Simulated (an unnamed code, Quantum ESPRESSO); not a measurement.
# 2H-LaI2, 1 layer: response to a perpendicular field, part 3 of 6

Aim: how 2H-LaI2, 1 layer screens a field along its normal, and what the field does to its bands.

Quantum ESPRESSO 7.5; plane-wave DFT, PBE, GBRV ultrasoft pseudopotentials; geometry and cross-check by the unnamed code with PAW datasets.

So far. Step 3 (SCF with pw.x: no field): The run needed 15 iterations to bring the estimated error under 1e-09 Ry; the largest force on any atom, held or free, is 0.01 eV/Å. Step 4 (Electrostatic potential): The vacuum is flat to 0.1 meV/Å, so its level is well defined. Inside the slab the curve depends on the local part of the pseudopotentials; only the vacuum level has a meaning of its own.

## (5) Band structure: no field

A bands run reads the converged density and follows the path given under K_POINTS.

Input file f0.bands.in:

```
&control
  prefix = 'f0.bands'
  outdir = './out'
  pseudo_dir = './pseudo'
  calculation = 'bands'
  tefield = .true.
  dipfield = .true.
/
&system
  ibrav = 0
  nat = 3
  ntyp = 2
  ecutwfc = 40
  ecutrho = 200
  occupations = 'smearing'
  smearing = 'fd'
  degauss = 0.004
  edir = 3
  emaxpos = 0.97
  eopreg = 0.04
  eamp = 0.0
  nbnd = 18
/
&electrons
  conv_thr = 1e-07
  mixing_beta = 0.4
  electron_maxstep = 120
  mixing_mode = 'local-TF'
/
ATOMIC_SPECIES
  I   126.9045  i_pbe_v1.uspp.F.UPF
  La  138.9055  la_pbe_v1.uspp.F.UPF
CELL_PARAMETERS angstrom
  4.34607414316444 0.00000000000000 -0.00000000000000
  -2.17303707158222 3.76381061471109 -0.00000000000000
  -0.00000000000000 -0.00000000000000 21.39264489150000
ATOMIC_POSITIONS crystal
  I   0.333333333333 0.666666666667 0.402821386060
  La  -0.000000000000 -0.000000000000 0.499999895871
  I   0.333333333333 0.666666666667 0.597178718069
K_POINTS crystal_b
4
  0.0000000000 0.0000000000 0.0000000000 14
  0.5000000000 0.0000000000 0.0000000000 14
  0.3333333333 0.3333333333 0.0000000000 14
  0.0000000000 0.0000000000 0.0000000000 1
```

Command:

```
$ cp -r out/f0.save out/f0.bands.save
$ cp out/f0.xml out/f0.bands.xml
$ OMP_NUM_THREADS=1 mpirun -n 4 pw.x -nk 4 -in f0.bands.in > f0.bands.out
```

The log of the run:

```text
[banner, memory and clock lines left out]
Program PWSCF v.7.5 starts

          URL

     Presently no symmetry can be used with electric field

     Atomic positions and unit cell read from directory:
     ./out/f0.bands.save/

     G-vector sticks info

     bravais-lattice index     =            0
     lattice parameter (alat)  =       8.2129  a.u.
     unit-cell volume          =    2361.4893 (a.u.)^3
     number of atoms/cell      =            3
     number of atomic types    =            2
     number of electrons       =        25.00
     number of Kohn-Sham states=           18
     kinetic-energy cutoff     =      40.0000  Ry
     charge density cutoff     =     200.0000  Ry
     Exchange-correlation= SLA  PW   PBE  PBE
                           (   1   4   3   4   0   0   0)

     celldm(1)=   8.212890  celldm(2)=   0.000000  celldm(3)=   0.000000
     celldm(4)=   0.000000  celldm(5)=   0.000000  celldm(6)=   0.000000

     crystal axes: (cart. coord. in units of alat)
               a(1) = (   1.000000   0.000000  -0.000000 )
               a(2) = (  -0.500000   0.866025  -0.000000 )
               a(3) = (  -0.000000  -0.000000   4.922292 )

     reciprocal axes: (cart. coord. in units 2 pi/alat)
               b(1) = (  1.000000  0.577350  0.000000 )
               b(2) = (  0.000000  1.154701  0.000000 )
               b(3) = (  0.000000  0.000000  0.203157 )

     PseudoPot. # 1 for I  read from file:
     ./pseudo/i_pbe_v1.uspp.F.UPF
     Pseudo is Ultrasoft + core correction, Zval =  7.0
     Generated by new atomic code, or converted to UPF format
     Using radial grid of  893 points,  6 beta functions with:
                l(1) =   0
                l(2) =   0
                l(3) =   1
                l(4) =   1
                l(5) =   2
                l(6) =   2
     Q(r) pseudized with  8 coefficients,  rinner =    1.500   1.500   1.500
                                                       1.500   1.500

     PseudoPot. # 2 for La read from file:
     ./pseudo/la_pbe_v1.uspp.F.UPF
     Pseudo is Ultrasoft + core correction, Zval = 11.0
     Generated by new atomic code, or converted to UPF format
     Using radial grid of  995 points,  8 beta functions with:
                l(1) =   0
                l(2) =   0
                l(3) =   1
                l(4) =   1
                l(5) =   2
                l(6) =   2
                l(7) =   3
                l(8) =   3
     Q(r) pseudized with  8 coefficients,  rinner =    1.700   1.700   1.700
                                                       1.700   1.700   1.700
                                                       1.700

     atomic species   valence    mass     pseudopotential
     I                 7.00   126.90450     I ( 1.00)
     La               11.00   138.90550     La( 1.00)

     No symmetry found

   Cartesian axes

     site n.     atom                  positions (alat units)
         1        I      tau(   1) = (  -0.0000000   0.5773503   1.9828044  )
         2        La     tau(   2) = (   0.0000000  -0.0000000   2.4611454  )
         3        I      tau(   3) = (  -0.0000000   0.5773503   2.9394879  )

     number of k points=    43  Fermi-Dirac smearing, width (Ry)=  0.0040
                       cart. coord. in units 2pi/alat
        k(    1) = (   0.0000000   0.0000000   0.0000000), wk =   0.0465116
        k(    2) = (   0.0357143   0.0206197   0.0000000), wk =   0.0465116
        k(    3) = (   0.0714286   0.0412393   0.0000000), wk =   0.0465116
        k(    4) = (   0.1071429   0.0618590   0.0000000), wk =   0.0465116
        k(    5) = (   0.1428571   0.0824786   0.0000000), wk =   0.0465116
        k(    6) = (   0.1785714   0.1030983   0.0000000), wk =   0.0465116
        k(    7) = (   0.2142857   0.1237179   0.0000000), wk =   0.0465116
        k(    8) = (   0.2500000   0.1443376   0.0000000), wk =   0.0465116
        k(    9) = (   0.2857143   0.1649572   0.0000000), wk =   0.0465116
        k(   10) = (   0.3214286   0.1855769   0.0000000), wk =   0.0465116
        k(   11) = (   0.3571429   0.2061965   0.0000000), wk =   0.0465116
        k(   12) = (   0.3928571   0.2268162   0.0000000), wk =   0.0465116
        k(   13) = (   0.4285714   0.2474358   0.0000000), wk =   0.0465116
        k(   14) = (   0.4642857   0.2680555   0.0000000), wk =   0.0465116
        k(   15) = (   0.5000000   0.2886751   0.0000000), wk =   0.0465116
        k(   16) = (   0.4880952   0.3092948   0.0000000), wk =   0.0465116
        k(   17) = (   0.4761905   0.3299144   0.0000000), wk =   0.0465116
        k(   18) = (   0.4642857   0.3505341   0.0000000), wk =   0.0465116
        k(   19) = (   0.4523810   0.3711537   0.0000000), wk =   0.0465116
        k(   20) = (   0.4404762   0.3917734   0.0000000), wk =   0.0465116
        k(   21) = (   0.4285714   0.4123930   0.0000000), wk =   0.0465116
        k(   22) = (   0.4166667   0.4330127   0.0000000), wk =   0.0465116
        k(   23) = (   0.4047619   0.4536324   0.0000000), wk =   0.0465116
        k(   24) = (   0.3928571   0.4742520   0.0000000), wk =   0.0465116
        k(   25) = (   0.3809524   0.4948717   0.0000000), wk =   0.0465116
        k(   26) = (   0.3690476   0.5154913   0.0000000), wk =   0.0465116
        k(   27) = (   0.3571429   0.5361110   0.0000000), wk =   0.0465116
        k(   28) = (   0.3452381   0.5567306   0.0000000), wk =   0.0465116
        k(   29) = (   0.3333333   0.5773503   0.0000000), wk =   0.0465116
        k(   30) = (   0.3095238   0.5361110   0.0000000), wk =   0.0465116
        k(   31) = (   0.2857143   0.4948717   0.0000000), wk =   0.0465116
        k(   32) = (   0.2619048   0.4536324   0.0000000), wk =   0.0465116
        k(   33) = (   0.2380952   0.4123930   0.0000000), wk =   0.0465116
        k(   34) = (   0.2142857   0.3711537   0.0000000), wk =   0.0465116
        k(   35) = (   0.1904762   0.3299144   0.0000000), wk =   0.0465116
        k(   36) = (   0.1666667   0.2886751   0.0000000), wk =   0.0465116
        k(   37) = (   0.1428571   0.2474358   0.0000000), wk =   0.0465116
        k(   38) = (   0.1190476   0.2061965   0.0000000), wk =   0.0465116
        k(   39) = (   0.0952381   0.1649572   0.0000000), wk =   0.0465116
        k(   40) = (   0.0714286   0.1237179   0.0000000), wk =   0.0465116
        k(   41) = (   0.0476190   0.0824786   0.0000000), wk =   0.0465116
        k(   42) = (   0.0238095   0.0412393   0.0000000), wk =   0.0465116
        k(   43) = (   0.0000000   0.0000000   0.0000000), wk =   0.0465116

     Dense  grid:   112975 G-vectors     FFT dimensions: (  40,  40, 192)

[...]
1.2379   1.2550

          k = 0.3214 0.1856 0.0000 ( 10078 PWs)   bands (ev):

   -33.7700 -17.6239 -17.5642 -17.3582 -13.6457 -13.5916  -4.6859  -4.3242
    -4.2709  -3.5919  -3.3857  -3.2312  -0.1764   1.0009   1.0653   1.0718
     1.2578   1.2598

          k = 0.3571 0.2062 0.0000 ( 10066 PWs)   bands (ev):

   -33.7678 -17.6625 -17.5445 -17.3654 -13.6048 -13.5990  -4.7855  -4.3655
    -4.2936  -3.6445  -3.4202  -3.2331  -0.1979   1.0187   1.0477   1.0725
     1.2605   1.2609

          k = 0.3929 0.2268 0.0000 ( 10076 PWs)   bands (ev):

   -33.7659 -17.6942 -17.5278 -17.3714 -13.6161 -13.5603  -4.8780  -4.4429
    -4.2577  -3.6873  -3.4475  -3.2356  -0.2039   1.0262   1.0346   1.0790
     1.2621   1.2627

          k = 0.4286 0.2474 0.0000 ( 10084 PWs)   bands (ev):

   -33.7645 -17.7177 -17.5151 -17.3760 -13.6248 -13.5312  -4.9490  -4.5004
    -4.2293  -3.7188  -3.4671  -3.2379  -0.2007   1.0091   1.0476   1.0841
     1.2631   1.2645

          k = 0.4643 0.2681 0.0000 ( 10074 PWs)   bands (ev):

   -33.7636 -17.7322 -17.5072 -17.3788 -13.6302 -13.5132  -4.9931  -4.5357
    -4.2117  -3.7381  -3.4789  -3.2396  -0.1952   0.9982   1.0563   1.0874
     1.2637   1.2656

          k = 0.5000 0.2887 0.0000 ( 10098 PWs)   bands (ev):

   -33.7633 -17.7371 -17.5045 -17.3797 -13.6320 -13.5071  -5.0080  -4.5476
    -4.2058  -3.7446  -3.4828  -3.2401  -0.1928   0.9944   1.0594   1.0885
     1.2639   1.2659

          k = 0.4881 0.3093 0.0000 ( 10106 PWs)   bands (ev):

   -33.7633 -17.7365 -17.5042 -17.3812 -13.6322 -13.5064  -5.0039  -4.5489
    -4.2052  -3.7487  -3.4809  -3.2497  -0.1880   0.9966   1.0592   1.0878
     1.2603   1.2696

          k = 0.4762 0.3299 0.0000 ( 10102 PWs)   bands (ev):

   -33.7632 -17.7347 -17.5034 -17.3854 -13.6326 -13.5040  -4.9919  -4.5528
    -4.2035  -3.7596  -3.4763  -3.2778  -0.1738   1.0029   1.0585   1.0858
     1.2559   1.2743

          k = 0.4643 0.3505 0.0000 ( 10122 PWs)   bands (ev):

   -33.7630 -17.7318 -17.5020 -17.3923 -13.6333 -13.5002  -4.9719  -4.5595
    -4.2007  -3.7748  -3.4708  -3.3231  -0.1506   1.0128   1.0566   1.0829
     1.2514   1.2790

          k = 0.4524 0.3712 0.0000 ( 10090 PWs)   bands (ev):

   -33.7628 -17.7277 -17.5001 -17.4016 -13.6342 -13.4951  -4.9445  -4.5691
    -4.1970  -3.7913  -3.4667  -3.3834  -0.1193   1.0254   1.0526   1.0801
     1.2470   1.2839

          k = 0.4405 0.3918 0.0000 ( 10084 PWs)   bands (ev):

   -33.7625 -17.7228 -17.4979 -17.4129 -13.6354 -13.4889  -4.9100  -4.5816
    -4.1927  -3.8062  -3.4656  -3.4561  -0.0807   1.0397   1.0453   1.0781
     1.2426   1.2889

          k = 0.4286 0.4124 0.0000 ( 10092 PWs)   bands (ev):

   -33.7622 -17.7170 -17.4953 -17.4259 -13.6367 -13.4819  -4.8691  -4.5970
    -4.1880  -3.8175  -3.5381  -3.4685  -0.0359   1.0346   1.0548   1.0769
     1.2381   1.2944

          k = 0.4167 0.4330 0.0000 ( 10092 PWs)   bands (ev):

   -33.7619 -17.7105 -17.4925 -17.4400 -13.6381 -13.4744  -4.8225  -4.6146
    -4.1832  -3.8240  -3.6263  -3.4760   0.0139   1.0205   1.0697   1.0764
     1.2337   1.2988

          k = 0.4048 0.4536 0.0000 ( 10110 PWs)   bands (ev):

   -33.7616 -17.7037 -17.4896 -17.4546 -13.6397 -13.4668  -4.7713  -4.6337
    -4.1787  -3.8249  -3.7177  -3.4878   0.0672   1.0034   1.0762   1.0836
     1.2294   1.3009

          k = 0.3929 0.4743 0.0000 ( 10096 PWs)   bands (ev):

   -33.7613 -17.6967 -17.4868 -17.4691 -13.6412 -13.4594  -4.7168  -4.6532
    -4.1747  -3.8204  -3.8091  -3.5036   0.1220   0.9839   1.0760   1.0961
     1.2253   1.3019

          k = 0.3810 0.4949 0.0000 ( 10084 PWs)   bands (ev):

   -33.7610 -17.6902 -17.4841 -17.4825 -13.6426 -13.4525  -4.6719  -4.6609
    -4.1714  -3.8969  -3.8113  -3.5223   0.1757   0.9629   1.0758   1.1067
     1.2215   1.3030

          k = 0.3690 0.5155 0.0000 ( 10084 PWs)   bands (ev):

   -33.7607 -17.6844 -17.4942 -17.4818 -13.6439 -13.4466  -4.6883  -4.6065
    -4.1688  -3.9774  -3.7987  -3.5425   0.2249   0.9421   1.0756   1.1151
     1.2182   1.3039

          k = 0.3571 0.5361 0.0000 ( 10088 PWs)   bands (ev):

   -33.7605 -17.6800 -17.5033 -17.4800 -13.6449 -13.4420  -4.7013  -4.5585
    -4.1658  -4.0458  -3.7851  -3.5619   0.2653   0.9238   1.0753   1.1212
     1.2156   1.3047

          k = 0.3452 0.5567 0.0000 ( 10100 PWs)   bands (ev):

   -33.7604 -17.6773 -17.5090 -17.4788 -13.6456 -13.4390  -4.7097  -4.5244
    -4.1602  -4.0962  -3.7737  -3.5769   0.2920   0.9112   1.0751   1.1248
     1.2140   1.3052

          k = 0.3333 0.5774 0.0000 ( 10056 PWs)   bands (ev):

   -33.7603 -17.6764 -17.5109 -17.4784 -13.6458 -13.4380  -4.7127  -4.5121
    -4.1532  -4.1191  -3.7690  -3.5828   0.3014   0.9067   1.0750   1.1259
     1.2135   1.3054

          k = 0.3095 0.5361 0.0000 ( 10090 PWs)   bands (ev):

   -33.7605 -17.6787 -17.5040 -17.4803 -13.6447 -13.4427  -4.6996  -4.5476
    -4.1766  -4.0455  -3.7881  -3.5583   0.2662   0.9219   1.0756   1.1221
     1.2153   1.3045

          k = 0.2857 0.4949 0.0000 ( 10084 PWs)   bands (ev):

   -33.7612 -17.6811 -17.4867 -17.4866 -13.6408 -13.4578  -4.6582  -4.6031
    -4.2061  -3.9166  -3.8272  -3.5013   0.1815   0.9507   1.0782   1.1133
     1.2197   1.3015

          k = 0.2619 0.4536 0.0000 ( 10082 PWs)   bands (ev):

   -33.7625 -17.6779 -17.4977 -17.4640 -13.6338 -13.4842  -4.6346  -4.5880
    -4.2436  -3.8624  -3.7771  -3.4335   0.0819   0.9721   1.0822   1.1036
     1.2250   1.2961

          k = 0.2381 0.4124 0.0000 ( 10068 PWs)   bands (ev):

   -33.7643 -17.6657 -17.5136 -17.4393 -13.6237 -13.5220  -4.6274  -4.4912
    -4.2924  -3.8805  -3.6431  -3.3658  -0.0072   0.9809   1.0844   1.0962
     1.2304   1.2878

          k = 0.2143 0.3712 0.0000 ( 10070 PWs)   bands (ev):

   -33.7665 -17.6430 -17.5338 -17.4147 -13.6106 -13.5701  -4.5774  -4.3731
    -4.3537  -3.8727  -3.5236  -3.3036  -0.0697   0.9804   1.0809   1.0934
     1.2356   1.2760

          k = 0.1905 0.3299 0.0000 ( 10102 PWs)   bands (ev):

   -33.7692 -17.6100 -17.5574 -17.3915 -13.6270 -13.5952  -4.4859  -4.4262
    -4.2424  -3.8322  -3.4245  -3.2504  -0.0968   0.9744   1.0713   1.0965
     1.2407   1.2600

          k = 0.1667 0.2887 0.0000 ( 10078 PWs)   bands (ev):

   -33.7722 -17.5833 -17.5680 -17.3705 -13.6901 -13.5784  -4.5144  -4.3502
    -4.1102  -3.7537  -3.3489  -3.2076  -0.0857   0.9652   1.0585   1.1059
     1.2383   1.2454

          k = 0.1429 0.2474 0.0000 ( 10086 PWs)   bands (ev):

   -33.7753 -17.6099 -17.5196 -17.3522 -13.7565 -13.5612  -4.6068  -4.1841
    -3.9837  -3.6403  -3.2971  -3.1755  -0.0392   0.9531   1.0479   1.1210
     1.2095   1.2491

          k = 0.1190 0.2062 0.0000 ( 10099 PWs)   bands (ev):

   -33.7784 -17.6358 -17.4679 -17.3367 -13.8226 -13.5446  -4.7020  -3.9926
    -3.8622  -3.5073  -3.2665  -3.1533   0.0337   0.9369   1.0450   1.1407
     1.1726   1.2497

          k = 0.0952 0.1650 0.0000 ( 10095 PWs)   bands (ev):

   -33.7812 -17.6593 -17.4170 -17.3243 -13.8845 -13.5296  -4.7931  -3.7887
    -3.7427  -3.3760  -3.2525  -3.1395   0.1184   0.9145   1.0517   1.1305
     1.1638   1.2470

          k = 0.0714 0.1237 0.0000 ( 10107 PWs)   bands (ev):

   -33.7837 -17.6792 -17.3711 -17.3147 -13.9382 -13.5171  -4.8732  -3.6272
    -3.5895  -3.2653  -3.2494  -3.1322   0.1969   0.8779   1.0656   1.0965
     1.1882   1.2438

          k = 0.0476 0.0825 0.0000 ( 10119 PWs)   bands (ev):

   -33.7855 -17.6943 -17.3346 -17.3080 -13.9799 -13.5077  -4.9358  -3.5246
    -3.4177  -3.2517  -3.1871  -3.1297   0.2540   0.8206   1.0814   1.0873
     1.2117   1.2415

          k = 0.0238 0.0412 0.0000 ( 10109 PWs)   bands (ev):

   -33.7867 -17.7037 -17.3109 -17.3041 -14.0063 -13.5019  -4.9757  -3.4500
    -3.2990  -3.2549  -3.1442  -3.1303   0.2847   0.7634   1.0941   1.0955
     1.2311   1.2404

          k = 0.0000 0.0000 0.0000 ( 10107 PWs)   bands (ev):

   -33.7871 -17.7069 -17.3028 -17.3028 -14.0154 -13.4999  -4.9893  -3.4218
    -3.2564  -3.2564  -3.1313  -3.1313   0.2936   0.7396   1.1001   1.1001
     1.2400   1.2400

     XML data file, pseudopotentials, collected wavefunctions

[key lines of the parts left out:]
Dipole field          0.0000 Ry au,
```

Band numbers count within the set of bands kept for display. The electronic bands at the labelled points (eV, zero at the Fermi level; # counts the bands kept):

```tsv
point	#3	#4	#5	#6	#7	#8	#9	#10
Γ	-3.21	-3.21	-3.09	-3.09	0.34	0.78	1.14	1.14
halfway	-4.00	-3.42	-3.26	-3.19	-0.03	1.01	1.10	1.16
M	-4.16	-3.70	-3.44	-3.20	-0.15	1.04	1.10	1.13
halfway	-4.14	-3.78	-3.58	-3.43	0.06	1.06	1.11	1.12
K	-4.11	-4.07	-3.72	-3.54	0.35	0.95	1.12	1.17
halfway	-4.07	-3.71	-3.30	-3.16	-0.04	1.01	1.10	1.15
Γ	-3.21	-3.21	-3.09	-3.09	0.34	0.78	1.14	1.14
```

## (6) Self-consistent run: field 0.1 V/Å

eamp is the field in Hartree atomic units (1 a.u. = 51.42 V/Å). With dipfield on, it is the field in the vacuum beside an isolated sheet. The run starts from the density of the one before.

Input file f1.in:

```
&control
  prefix = 'f1'
  outdir = './out'
  pseudo_dir = './pseudo'
  calculation = 'scf'
  tprnfor = .true.
  tefield = .true.
  dipfield = .true.
/
&system
  ibrav = 0
  nat = 3
  ntyp = 2
  ecutwfc = 40
  ecutrho = 200
  occupations = 'smearing'
  smearing = 'fd'
  degauss = 0.004
  edir = 3
  emaxpos = 0.97
  eopreg = 0.04
  eamp = 0.00194469
/
&electrons
  conv_thr = 1e-09
  mixing_beta = 0.4
  electron_maxstep = 120
  mixing_mode = 'plain'
  startingpot = 'file'
/
ATOMIC_SPECIES
  I   126.9045  i_pbe_v1.uspp.F.UPF
  La  138.9055  la_pbe_v1.uspp.F.UPF
CELL_PARAMETERS angstrom
  4.34607414316444 0.00000000000000 -0.00000000000000
  -2.17303707158222 3.76381061471109 -0.00000000000000
  -0.00000000000000 -0.00000000000000 21.39264489150000
ATOMIC_POSITIONS crystal
  I   0.333333333333 0.666666666667 0.402821386060
  La  -0.000000000000 -0.000000000000 0.499999895871
  I   0.333333333333 0.666666666667 0.597178718069
K_POINTS automatic
  6 6 1 0 0 0
```

Command:

```
$ cp -r out/f0.save out/f1.save
$ OMP_NUM_THREADS=1 mpirun -n 4 pw.x -nk 2 -in f1.in > f1.out
```

The log of the run:

```text
[banner, memory and clock lines left out]
Program PWSCF v.7.5 starts
[...]
number of electrons       =        25.00
     number of Kohn-Sham states=           17
     kinetic-energy cutoff     =      40.0000  Ry
     charge density cutoff     =     200.0000  Ry
[...]
number of k points=    20  Fermi-Dirac smearing, width (Ry)=  0.0040
[...]
Dense  grid:   112975 G-vectors     FFT dimensions: (  40,  40, 192)
[...]
The initial density is read from file :
[...]
negative rho (up, down):  4.929E-02 0.000E+00
[...]
Starting wfcs are   28 randomized atomic wfcs
[...]
negative rho (up, down):  4.926E-02 0.000E+00
[...]
estimated scf accuracy    <       0.00650734 Ry
[...]
negative rho (up, down):  4.917E-02 0.000E+00
[...]
estimated scf accuracy    <       0.01523639 Ry
[...]
negative rho (up, down):  4.920E-02 0.000E+00
[...]
estimated scf accuracy    <       0.00029262 Ry
[...]
negative rho (up, down):  4.924E-02 0.000E+00
[...]
estimated scf accuracy    <       0.00005770 Ry
[...]
negative rho (up, down):  4.927E-02 0.000E+00
[...]
estimated scf accuracy    <       0.00001354 Ry
[...]
negative rho (up, down):  4.928E-02 0.000E+00
[...]
estimated scf accuracy    <       0.00000119 Ry
[...]
negative rho (up, down):  4.929E-02 0.000E+00
[...]
estimated scf accuracy    <       0.00000003 Ry
[...]
negative rho (up, down):  4.929E-02 0.000E+00
[...]
estimated scf accuracy    <       0.00000003 Ry
[...]
negative rho (up, down):  4.929E-02 0.000E+00
[...]
estimated scf accuracy    <       0.00000001 Ry
[...]
negative rho (up, down):  4.929E-02 0.000E+00
[...]
Computed dipole along edir(3) :
        Dipole                0.1025 Ry au,          0.2605 Debye
        Dipole field          0.0005 Ry au,
        E field amplitude [Ha a.u.]:  1.9447E-03
        Potential amp.        0.1086 Ry
        Total length         38.8092 bohr
[...]
the Fermi energy is    -0.0295 ev
!    total energy              =    -234.17797641 Ry
     estimated scf accuracy    <          4.4E-10 Ry
     smearing contrib. (-TS)   =      -0.00344672 Ry
     internal energy E=F+TS    =    -234.17452969 Ry
[...]
one-electron contribution =    -489.19867251 Ry
     hartree contribution      =     247.91054984 Ry
     xc contribution           =    -146.08363426 Ry
     ewald contribution        =     153.19756995 Ry
     electric field correction =      -0.00034271 Ry
     convergence has been achieved in  10 iterations
     negative rho (up, down):  4.929E-02 0.000E+00
[...]
Total force =     0.001443     Total SCF correction =     0.000072
[...]
```

This step gave:

| Property | Result |
| --- | --- |
| free energy | -3186.1537 eV |
| energy at zero smearing | -3186.1302 eV |
| Fermi energy | -0.0295 eV |
| dipole along the normal | 0.05423 e·Å |

The dipole goes from 0.0000 to 0.0542 e Å, 0.5423 e Å per V/Å.

## (7) Electrostatic potential

Input file f1.pot.in:

```
&inputpp
  prefix = 'f1'
  outdir = './out'
  filplot = 'f1.pot.dat'
  plot_num = 11
/
```

Command:

```
$ OMP_NUM_THREADS=1 mpirun -n 4 pp.x -in f1.pot.in > f1.pot.out
```

This step gave:

```
slope of the potential above                                          : 0.1000 eV/Å
upper vacuum line continued to the top atoms, over the Fermi level    : 3.761 eV
slope of the potential below                                          : 0.09998 eV/Å
lower vacuum line continued to the bottom atoms, over the Fermi level : 3.945 eV
```

The slope in the vacuum is 0.100 eV/Å for an applied 0.10 V/Å, as it should be.

(Continued in part 4 of 6.)

[Logs are printed without paths, hosts, clocks, repeated set-up lines and the standing remarks that a program may print on its own settings, such as how far it seeks lower states.]

[Hosts, paths, dates, database ids (printed as entryN), source tags and the programs' standing remarks are cut or masked in the printed files.]

[Maps of the electrostatic potential energy from the unnamed code leave out the sawtooth potential of an applied field or a dipole correction, so their vacuum need not be flat; planar profiles and work functions include it.]
